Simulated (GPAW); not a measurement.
# BiB (honeycomb monolayer): changed settings of a GW run in GPAW

What do changed inputs do to GW on BiB (honeycomb monolayer)?

Calculated with GPAW 26.7.0; PBE and many-body steps on it, plane waves.

**1. Set-up**

The cell holds 2 atoms: 1 B and 1 Bi. Its edges and angles: a = 3.870 Å, b = 3.870 Å, c = 11.400 Å, α = 90.0°, β = 90.0°, γ = 120.0°. Vacuum lies along c.

As a file:

```
B Bi
1.0
     3.87011    0.00000    0.00000
    -1.93505    3.35161    0.00000
     0.00000    0.00000   11.40000
B Bi
1 1
Direct
  0.33333 0.66667 0.47906
  0.66667 0.33333 0.52093
```

The structure was relaxed with PBE. The runs that relaxed it are not among those shown. Spin-orbit coupling is left out unless a step names it.

**2. Base**

This step: GPAW 26.7.0; G0W0 on PBE, plane waves, PAW.

G0W0 replaces the xc potential by the self-energy, built once from these orbitals. Only a window of levels is corrected, while the sums run over the empty bands that the input names.

run.py

```python
import json
import numpy as np
from gpaw.mpi import world
from gpaw.response.g0w0 import G0W0

gw = G0W0('full.gpw',
    filename='gw',
    kpts=[0, 4],
    bands=(7, 11),
    ecut=24,
    nbands=39,
    truncation='2D',
    integrate_gamma='sphere',
    q0_correction=True,
    frequencies={'type': 'nonlinear', 'domega0': 0.15, 'omega2': 15.0},
    eta=0.1,
    nblocksmax=True)
gw.calculate()
res = {mode: {k: v for k, v in r.items() if k != 'sigma_eskwn'}
       for mode, r in gw.all_results.items()}

if world.rank == 0:
    with open('result.json', 'w') as f:
        json.dump(res, f, default=lambda x: x.tolist())
```

The run is started by

```sh
> mpirun -n 4 gpaw python run.py
```

Numbers of over 12 decimals in the logs are rounded to 6 here.

The program printed:

```text
Using integrator: PointIntegrator
NonLinearFrequencyDescriptor(from 0.000 to 45.173 eV, 135 points)
Nonperiodic BCs:  [False False  True]
Using integrator: PointIntegrator
NonLinearFrequencyDescriptor(from 0.000 to 45.173 eV, 135 points)
Nonperiodic BCs:  [False False  True]
Applying analytical 2D correction to W:
    Evaluating Gamma point contribution to W on a 19x19x1 grid
  ___  _ _ _
 |   || | | |
 | | || | | |
 |__ ||_____|
 |___|

BZ k-points: Symmetries present (total): 6

  [... matrices ...]
36 k-points: 6 x 6 x 1 Monkhorst-Pack grid + [1/12,1/12,0.000000]
7 k-points in the irreducible part of the Brillouin zone
       k-points in crystal coordinates                weights
   0:     0.00000000    0.00000000    0.00000000          1/36
   1:     0.16666667    0.00000000    0.00000000          6/36
   2:     0.33333333   -0.16666667    0.00000000          6/36
   3:     0.33333333    0.00000000    0.00000000          6/36
   4:     0.33333333    0.33333333    0.00000000          2/36
   5:     0.50000000    0.33333333    0.00000000         12/36
   6:     0.50000000    0.50000000    0.00000000          3/36

Distributing spins, k-points and bands (1 x 2 x 4) over 1 process
Number of blocks: 4

Quasi particle states:
k-points (IBZ indices): [0, 4]
Band range: (7, 11)
  [... matrices ...]
Computational parameters:
Plane wave cut-off: 24 eV
Number of bands: 39
Coulomb cutoff: 2D
Broadening: 0.1 eV

fxc modes: GW
Kernel: RPA
Using full-frequency real axis integration
Summing all q:

Calculating screened Coulomb potential
2D Coulomb truncation
NonLinearFrequencyDescriptor(from 0.000 to 45.173 eV, 135 points)
Removing empty qpoint cache files...

Calculating chi0 body with:
    Ground state adapter containing:
    Number of spins: 1
    Number of kpoints: 36
    Number of irreducible kpoints: 7
    Number of completely occupied states: 9
    Number of partially occupied states: 9
    Occupied states memory: 5.537109375 M / cpu

    Linear response parametrization:
    q_c: [1.3877787807814457e-17, 1.3877787807814457e-17, 0.0]
    Number of frequency points: 135
    Planewave cutoff: 24.0
    Number of bands: 39
    Number of planewaves: 51
    Broadening (eta): 0.1
    comm.size: 4
    kncomm.size: 1
    blockcomm.size: 4

    Memory estimate of potentially large arrays:
        chi0_wGG: 1.339474 M / cpu
Integrating chi0 body.

Symmetries of q_c:
    Direct symmetries (Uq -> q): 6
    Indirect symmetries (TUq -> q): 6
In total 12 allowed symmetries.

  [... matrices ...]
7 groups of equivalent kpoints. 80.555556% reduction.

Integral kind: spectral function
Integrating chi0 head and wings.

Symmetries of q_c:
    Direct symmetries (Uq -> q): 6
    Indirect symmetries (TUq -> q): 6
In total 12 allowed symmetries.

  [... matrices ...]
7 groups of equivalent kpoints. 80.555556% reduction.

Integral kind: spectral function wings

Calculating chi0 body with:
    Ground state adapter containing:
    Number of spins: 1
    Number of kpoints: 36
    Number of irreducible kpoints: 7
    Number of completely occupied states: 9
    Number of partially occupied states: 9
[... the further q-points ...]

Results:
f:      Occupation numbers
eps:     KS-eigenvalues [eV]
vxc:     KS vxc [eV]
exx:     Exact exchange [eV]
sigma:   Self-energies [eV]
dsigma:  Self-energy derivatives
Z:       Renormalization factors
qp:      QP-energies [eV]

k-point 0 (0): (0.000, 0.000, 0.000)                GW
band       f     eps     vxc     exx   sigma  dsigma       Z      qp
                                                                   GW
   7   1.000  -1.921 -14.379 -15.678   1.863  -0.541   0.649  -1.555
   8   1.000  -1.920 -14.379 -15.678   1.863  -0.541   0.649  -1.555
   9   0.000  -0.525 -15.079 -11.001  -2.323  -0.586   0.631   0.581
  10   0.000   1.294  -5.920  -2.895  -2.694  -0.564   0.639   1.506

k-point 1 (4): (0.333, 0.333, 0.000)                GW
band       f     eps     vxc     exx   sigma  dsigma       Z      qp
                                                                   GW
   7   1.000  -5.735 -12.041 -15.167   3.275  -0.841   0.543  -5.654
   8   1.000  -1.442 -11.930 -12.597   0.957  -0.550   0.645  -1.255
   9   0.000  -0.953 -10.719  -7.513  -2.133  -0.644   0.608  -0.301
  10   0.000   3.555 -13.325  -7.403  -3.848  -0.458   0.686   4.978
```

Elapsed: 27 s, on 4 MPI ranks of Arm Neoverse V1, shared host; peak memory 1.7 GiB; 1.8 min of CPU time.

Numbers from this step:

- G0W0 gap on the points computed: 0.9542 eV
- least direct G0W0 gap on the computed points: 0.9542 eV
- Z at the valence top: 0.6450
- Z at the conduction bottom: 0.6085
- starting gap on the mesh: 0.4888 eV
- k of the valence top: 0.3333, 0.3333, 0
- k of the conduction bottom: 0.3333, 0.3333, 0

The gap on the mesh goes from 0.49 eV to 0.95 eV, a correction of +0.47 eV.

**3. Unknown treatment of q = 0**

run.py: that of step 2 with these lines changed.

```diff
@@ -9,6 +9,6 @@
     bands=(7, 11),
-    ecut=24,
-    nbands=39,
+    ecut=32,
+    nbands=60,
     truncation='2D',
-    integrate_gamma='sphere',
+    integrate_gamma='analytic',
     q0_correction=True,
```

The run is started by

```sh
> mpirun -n 4 gpaw python run.py
```

The program printed:

```text

--- the script ended with ---
KeyError: 'analytic'
```

Run time: 12 s. Hardware: 4 MPI ranks; peak memory 0.48 GiB.

The run stopped with an error after 12 s.

The fault put into this input: unknown treatment of q = 0.

**4. The runs together**

Times are wall times on 4 MPI ranks of Arm Neoverse V1, shared host, good to a factor of about two.

| run | mesh | bands | screening cutoff (eV) | DFT gap (eV) | gap on the mesh (eV) | direct (eV) | time |
| --- | --- | --- | --- | --- | --- | --- | --- |
| base | 6×6×1 | 39 | 24 | 0.489 | 0.954 | 0.954 | 27 s |

**5. Results**

| Property | Result |
| --- | --- |
| base | 0.954 eV |
| known limits | not at the basis limit; model gap, bands may invert with spin-orbit coupling; no spin-orbit coupling |

Bands and cutoff are finite, so the gap is not at the basis limit. The miss can reach some tenths of an eV and take either sign; the mesh is an error of its own. These stock PAW sets were not made for GW. In the G0W0 run levels were corrected at 2 k points alone, so a gap called «on the mesh» is the least over those, and an edge elsewhere would be missed. Mesh or cutoff lie under what a gap needs, so these runs test behaviour and cost; their gaps are not to be quoted. Where an edge is built on 6p states of lead, bismuth or thallium, scalar-relativistic gaps usually stand too wide, by a few tenths to over one eV. With atoms this heavy and so narrow a gap, spin-orbit coupling can invert the bands. These scalar-relativistic gaps are then model values, not to be set against experiment, and a spin-orbit change taken from DFT can't simply be added.

[Paths, hosts, dates, memory and timing lines, banners, echoed tables and standing remarks are left out of the program output.]

[Logs are printed without paths, hosts, clocks, repeated set-up lines and the standing remarks that a program may print on its own settings, such as how far it seeks lower states.]

[Runs of the session that timed out or met a known fault of the program may be left out.]

[Hosts, paths, dates, database ids (printed as entryN), source tags and the programs' standing remarks are cut or masked in the printed files.]
